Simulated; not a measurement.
# From PBEsol to G0W0: SnSeS (1T monolayer), part 2 of 2

Wanted: the fundamental gap of SnSeS (1T monolayer) with a many-body correction, and what it costs.

PBEsol, then G0W0 on it, plane waves, PAW. Known limits of the many-body steps: not at the basis limit; coarse mesh for a sheet; no spin-orbit coupling.

So far. Step 2 (The PBEsol band structure): The gap is indirect, with the least direct gap 0.50 eV higher.

**3. One-shot GW**

G0W0 replaces the xc potential by the self-energy, built once from these orbitals. Only a window of levels is corrected, while the sums run over the empty bands that the input names. This step takes PAW set soft_1 files.

This step: G0W0 on PBEsol, plane waves, PAW; PAW set soft_1.

File input.yaml:

```yaml
crystal:
  lattice:
    - [3.6969576326, 0.0, 0.0]
    - [-1.8484788163, 3.2016592265, 0.0]
    - [0.0, 0.0, 29.3]
  atoms:
    - { symbol: Sn, position: [0.0, 0.0, 0.5026077827] }
    - { symbol: S, position: [0.3333333333, 0.6666666667, 0.5523910675] }
    - { symbol: Se, position: [0.6666666667, 0.3333333333, 0.4476089325] }
  periodic: [true, true, false]
kpoints:
  mp_grid: { grid: [6, 6, 1] }
hamiltonian:
  xc: pbesol
  pseudopotentials: { kind: paw, paw: { folder: soft_1 }, xc_functional: pbe }
scf:
  occupations: { method: fixed }
  convergence: { dr2_threshold: 1.0e-10 }
gw:
  n_empty_bands: 511
  ecut_chi: 75.0
  qp_bands: [v2, c2]
  qp_kpoints: band_edges
  screening: { model: contour_deformation }
```

Started as:

```console
$ dft run input.yaml --threads 4 --pin off --max-ram 17510MiB --backend cpu --events-out ev --progress --plain --runs-dir out
```

Numbers of over 12 decimals in the logs are rounded to 6 here.

What it wrote:

```text
[...]
Crystal: 3 atoms, lattice volume = 346.806 Å³
Basis set: ecut = 420 eV, 6829 PW (Γ)
Bands: 22, of which v1, the nominal top of the filled ones, is band 18 counted from 1 (17 counted from 0)
Symmetry: 6 space group operations
[...]
k-points: 7 of 36 (time reversal used)
[...]
SCF iter   1: F=—  HF=-12260.395289 eV  |F-HF|=—  |Δ(HF+E_count)|=         —  Δρ=1.55e-2  dr2=1.25e0  ethr=3.10e-3  ⟨swp⟩=7.3  Hψ=817  notcnv=0  defer=13
[...]
SCF iter  12: F=-12260.008005 eV  HF=-12260.008005 eV  |F-HF|=8.37e-11  |Δ(HF+E_count)|=  1.46e-10  Δρ=7.27e-8  dr2=4.84e-11  ethr=1.00e-12  ⟨swp⟩=16.4  Hψ=940  notcnv=0
SCF 1 converged in 12 iterations: F = -12260.008005 eV  dr2 = 4.84e-11
[...]
NSCF: frozen V_eff on 7 k-points
G₀W₀ screening: q 1/7
[... further progress lines ...]
SCF converged after 12 iterations
Free energy (F): -12260.008005 eV
[...]
Internal energy: -12260.008005 eV  (E = F + TS)
E sigma→0 (E₀):  -12260.008005 eV
Fermi energy:    -6.077987 eV
[...]
--- Band table (eV; the first three rows and the last of 7) ---
  k-point 0: bands = [... 14 lower, -7.0469, -7.0469, -6.0780, -6.0780, -4.2632, -2.8129, -1.2579, -1.2579]
  k-point 1: bands = [... 14 lower, -7.5829, -7.4885, -7.2646, -6.1713, -3.6608, -2.0458, -0.9644, -0.6676]
  k-point 2: bands = [... 14 lower, -8.6082, -8.3514, -7.0430, -6.4389, -4.6532, -1.8074, -0.6119, -0.1123]
  k-point 6: bands = [... 14 lower, -9.9827, -9.7086, -7.2466, -7.0838, -4.0978, -0.7550, -0.6507, 0.7299]
--- G₀W₀: contour deformation, 7 samples at zero and on the imaginary axis and 3 off it, 36 q-points, 511 empty bands' worth ---
  eigenvalues of the whole cell's RPA ε∞ on this k-mesh (on a slab, of 1 + 4πα/V) = 1.1646, 3.0012, 3.0012; static W/v taken at q = 0 is 0.535198
  gw.qp_kpoints: band_edges: 6 of 7 stored k-points solved, in 1 pass; an edge of the gap read off the rows below is read off those points alone
    valence top: of the k-points left out ik 5 came nearest to being solved in a further pass, in band 18 (counted from 1, as in the quasiparticle table): it holds the edge there only if its correction is more favourable than any solved in that band by at least 0.758 eV; those differ by 0.102 eV
    conduction bottom: of the k-points left out ik 5 came nearest to being solved in a further pass, in band 19 (counted from 1, as in the quasiparticle table): it holds the edge there only if its correction is more favourable than any solved in that band by at least 0.939 eV; those differ by 0.106 eV
    ik  band        ε_KS         Σx   Σc(E_QP)       V_xc       Z   E_QP_lin       E_QP  E_QP is
     0    17     -6.0780   -17.7484     1.4961   -15.7776  0.7291    -6.5603    -6.5527  root
     0    18     -6.0780   -17.7484     1.4961   -15.7776  0.7291    -6.5603    -6.5527  root
     0    19     -4.2632   -11.0286    -3.0733   -14.7988  0.7672    -3.5462    -3.5663  root
     0    20     -2.8129    -8.3143    -3.7398   -12.7581  0.7720    -2.0930    -2.1089  root
     1    17     -7.2646   -16.9155     2.1859   -14.1238  0.7053    -7.8897    -7.8704  root
     1    18     -6.1713   -17.7678     1.5610   -15.7278  0.7256    -6.6580    -6.6502  root
     1    19     -3.6608   -11.6205    -3.3137   -15.6844  0.7404    -2.8883    -2.9106  root
     1    20     -2.0458    -7.8837    -3.7617   -12.3088  0.7698    -1.3697    -1.3823  root
     2    17     -7.0430   -17.3909     2.1666   -14.6191  0.7090    -7.6654    -7.6482  root
     2    18     -6.4389   -17.7434     1.6949   -15.5493  0.7198    -6.9476    -6.9380  root
     2    19     -4.6532   -10.6292    -3.0882   -14.4054  0.7510    -3.9508    -3.9652  root
     2    20     -1.8074    -7.8784    -3.8318   -12.3837  0.7604    -1.1240    -1.1339  root
     3    17     -7.0226   -17.3823     2.0925   -14.6957  0.7086    -7.6302    -7.6166  root
     3    18     -6.5734   -17.7399     1.7579   -15.4745  0.7161    -7.0906    -7.0809  root
     3    19     -5.2055   -10.6323    -2.8655   -14.1456  0.7532    -4.5461    -4.5577  root
     3    20     -1.9598    -7.7126    -3.8290   -12.2109  0.7708    -1.2773    -1.2905  root
     4    17     -7.2484   -16.9285     1.9324   -14.4646  0.7035    -7.7931    -7.7799  root
     4    18     -6.7498   -17.3467     1.9338   -14.8463  0.7160    -7.3298    -7.3164  root
     4    19     -3.7147   -11.7740    -3.3223   -15.8503  0.7325    -2.9370    -2.9607  root
     4    20     -1.1702    -7.7308    -4.0238   -12.4499  0.7630    -0.4557    -0.4749  root
     6    17     -7.2466   -17.3655     2.2604   -14.5318  0.6965    -7.8336    -7.8199  root
     6    18     -7.0838   -17.2334     1.9904   -14.6667  0.7098    -7.6737    -7.6601  root
     6    19     -4.0978   -11.0314    -3.2207   -14.9762  0.7381    -3.3548    -3.3737  root
     6    20     -0.7550    -7.8769    -4.0416   -12.5893  0.7517    -0.0657    -0.0843  root
```

The job ended after 7.9 min (4 threads of Arm Neoverse V1, shared host; peak memory 5.5 GiB; 30 min of CPU time).

Numbers from this step:

| Item | Value |
| --- | --- |
| bands summed | 529 |
| plane waves in the screening matrix | 539 |
| q-points in the mesh | 36 |
| G0W0 gap on the mesh | 1.995 eV |
| k of the valence top | 0, 0, 0 |
| k of the conduction bottom | 0, -0.5, 0 |
| starting gap on the mesh | 0.8725 eV |
| Z at the valence top | 0.7291 |
| Z at the conduction bottom | 0.7532 |
| least direct G0W0 gap on the computed points | 2.523 eV |

The gap on the mesh goes from 0.87 eV to 2.00 eV, a correction of +1.12 eV. Between the two edge states, bare exchange in place of the xc potential would open the gap by 5.48 eV, and correlation takes back 4.36 eV.

Limits: finite bands, cutoff and mesh; coarse mesh for a sheet; no spin-orbit coupling. v1 is the top filled band, c1 the lowest empty one. Levels before and after the correction, in eV, zero at the valence-band top of each column:

```csv
,conduction bottom,valence top
Kohn-Sham,0.87,0.00
G0W0,2.00,0.00
```

```csv
,level,occupation,energy (eV)
Kohn-Sham,Γ v2-v1,2,0.000
Kohn-Sham,Γ c1,0,1.815
Kohn-Sham,Γ c2,0,3.265
Kohn-Sham,(0 -0.5 0) v2,2,-0.945
Kohn-Sham,(0 -0.5 0) v1,2,-0.495
Kohn-Sham,(0 -0.5 0) c1,0,0.873
Kohn-Sham,(0 -0.5 0) c2,0,4.118
G0W0,Γ v2-v1,2,0.000
G0W0,Γ c1,0,2.986
G0W0,Γ c2,0,4.444
G0W0,(0 -0.5 0) v2,2,-1.064
G0W0,(0 -0.5 0) v1,2,-0.528
G0W0,(0 -0.5 0) c1,0,1.995
G0W0,(0 -0.5 0) c2,0,5.262
```

The parts of the quasiparticle energy at the two band edges (eV; QP = start + Σx + Σc − Vxc):

```csv
run,edge,start,Σx,Σc,Vxc,Z,QP
G0W0,valence top,-6.08,-17.75,1.50,-15.78,0.73,-6.55
G0W0,conduction bottom,-5.21,-10.63,-2.87,-14.15,0.75,-4.56
```

**4. Spin-orbit coupling**

The many-body steps leave out spin-orbit coupling, so its effect is taken from a two-component run, with twice the bands.

This step: DFT, PBEsol with spin-orbit coupling, plane waves, PAW; PAW set soft_1.

File input.yaml:

```yaml
crystal:
  lattice:
    - [3.6969576326, 0.0, 0.0]
    - [-1.8484788163, 3.2016592265, 0.0]
    - [0.0, 0.0, 29.3]
  atoms:
    - { symbol: Sn, position: [0.0, 0.0, 0.5026077827] }
    - { symbol: S, position: [0.3333333333, 0.6666666667, 0.5523910675] }
    - { symbol: Se, position: [0.6666666667, 0.3333333333, 0.4476089325] }
  periodic: [true, true, false]
kpoints:
  mp_grid: { grid: [6, 6, 1] }
  band_path:
    path: [[0.0, 0.0, 0.0], [0.5, 0.0, 0.0], [0.3333333333, 0.3333333333, 0.0]]
    npoints: 1
hamiltonian:
  xc: pbesol
  pseudopotentials: { kind: paw_fr, paw: { folder: soft_1 }, xc_functional: pbe }
scf:
  occupations: { method: fermi_dirac, width: 0.02 }
  n_extra_bands: 10
magnetization:
  noncollinear: true
  spin_orbit: true
output:
  eigenvalues: true
  write_density: true
  write_potential: true
  elf: true
  volumetric_format: npy
```

What it wrote:

```text
[...]
non-collinear run that drives no moment, with spin-orbit: no starting moment large enough to seed its density (crystal.atoms[].spin), no starting occupations that ask for one, no magnetisation constraint and no magnetic field, so the semilocal B_xc is pinned to zero
Crystal: 3 atoms, lattice volume = 346.806 Å³
Basis set: ecut = 420 eV, 6829 PW (Γ)
Bands: 46, of which v1, the nominal top of the filled ones, is band 36 counted from 1 (35 counted from 0)
Symmetry: 6 space group operations + 6 with time reversal
[...]
k-points: 7 of 36 (time reversal used)
Projection manifold: j_resolved (fully-relativistic pseudo-atomic orbitals)
[...]
SCF iter   1: F=—  HF=-12262.639752 eV  |F-HF|=—  |Δ(HF+E_count)|=         —  Δρ=1.56e-2  dr2=1.26e0  dr2_m=0.00e0 (ungated)  ethr=3.10e-3  |M|=0.00e0 ∫|m|=0.00e0 μB  |m|>n=0.0e0 m-floor=0.0e0 τ_xc=0.0e0  β_m=0.30  ⟨swp⟩=16.4  Hψ=2382  notcnv=0  defer=2
[...]
SCF iter   9: F=-12262.259853 eV  HF=-12262.259853 eV  |F-HF|=2.02e-8  |Δ(HF+E_count)|=   3.36e-7  Δρ=6.17e-6  dr2=9.15e-8  dr2_m=0.00e0 (ungated)  ethr=2.78e-10  |M|=0.00e0 ∫|m|=0.00e0 μB  |m|>n=0.0e0 m-floor=0.0e0 τ_xc=0.0e0  ⟨swp⟩=19.6  Hψ=1921  notcnv=0
SCF 1 converged in 9 iterations: F = -12262.259853 eV  dr2 = 9.15e-8
[...]
SCF converged after 9 iterations
Magnetization: |M| = 0.0000 μB,  M = (+0.0000, +0.0000, +0.0000) μB
Absolute magnetization: 0.0000 μB (∫|m|)
  site 0: m = (+0.0000, +0.0000, +0.0000) μB, |m| = 0.0000 μB  (R = 1.07 Å)
  site 1: m = (+0.0000, +0.0000, +0.0000) μB, |m| = 0.0000 μB  (R = 1.07 Å)
  site 2: m = (+0.0000, +0.0000, +0.0000) μB, |m| = 0.0000 μB  (R = 1.10 Å)
Free energy (F): -12262.259853 eV
[...]
Internal energy: -12262.259853 eV  (E = F + TS)
E sigma→0 (E₀):  -12262.259853 eV
Fermi energy:    -5.575393 eV
[...]
--- Band table (eV; the first three rows and the last of 7) ---
  k-point 0: bands = [... 32 lower, -6.2147, -6.2147, -5.9331, -5.9331, -4.2519, -4.2519, -2.8524, -2.8524, ... 6 higher]
  k-point 1: bands = [... 32 lower, -7.2731, -7.2189, -6.1647, -6.1581, -3.6800, -3.6357, -2.1198, -2.0453, ... 6 higher]
  k-point 2: bands = [... 32 lower, -7.0529, -7.0494, -6.4293, -6.4273, -4.6640, -4.6312, -1.8451, -1.8060, ... 6 higher]
  k-point 6: bands = [... 32 lower, -7.3064, -7.2035, -7.0835, -7.0639, -4.1280, -4.0569, -0.8596, -0.7541, ... 6 higher]
  ° read free of the cell's end (the report's vacuum.weakly_bound_levels)
```

The job ended after 25 s (4 threads; peak memory 1.4 GiB; 77 s of CPU time).

Numbers from this step:

* gap: 0.7373 eV
* valence top at: Γ
* conduction bottom at: M
* least direct gap: 1.364 eV
* cell height: 29.30 Å
* thickness between outer atoms: 3.070 Å
* ionisation potential (top face): 6.091 eV
* electron affinity (top face): 5.354 eV

The gap stands −0.14 eV against PBEsol.

With spin-orbit coupling the PBEsol gap goes from 0.872 eV to 0.737 eV, a change of −0.135 eV, read at the same corners and edge points and on the mesh. Added to the G0W0 gap, 1.995 eV, it gives 1.860 eV.

**5. Summary of results**

| Quantity | Value |
| --- | --- |
| PBEsol gap | 0.87 eV, indirect |
| G0W0 gap on the mesh | 2.00 eV, from k = Γ to k = (0.000, -0.500, 0.000) |
| with the spin-orbit change | 1.86 eV |
| GW settings | 6×6×1 mesh, 511 empty bands, screening to 75 eV, PAW set soft_1 files |
| known limits | not at the basis limit; coarse mesh for a sheet |

In words: G0W0 changes the gap by +1.12 eV, from 0.87 eV to 2.00 eV on the mesh: the valence edge shifts by −0.47 eV and the conduction edge by +0.65 eV on the run's own scale; in a sheet such absolute shifts are far from their band limit. Z is 0.73 and 0.75 at the edges, as usual for well-defined quasiparticles. The GW step took 7.9 min, about 84 times the 5.7 s of the PBEsol step. The run is at finite bands, cutoff and mesh; with a second rung (224 bands and 41 eV gave 1.96 eV, 529 bands and 75 eV 2.00 eV), a line in one over the bands estimates the limit at 2.02 eV on this mesh. The mesh in the plane is coarse for a sheet; gap and any exciton binding can still move on denser ones.

[Paths, hosts, dates, memory and timing lines, banners, echoed tables and standing remarks are left out of the program output.]

[Logs are printed without paths, hosts, clocks, repeated set-up lines and the standing remarks that a program may print on its own settings, such as how far it seeks lower states.]

[Runs of the session that timed out or met a known fault of the program may be left out.]

[Cells called generated may have been cut or substituted from an entry of the Crystallography Open Database or the Materials Project.]

[Hosts, paths, dates, database ids (printed as entryN), source tags and the programs' standing remarks are cut or masked in the printed files.]
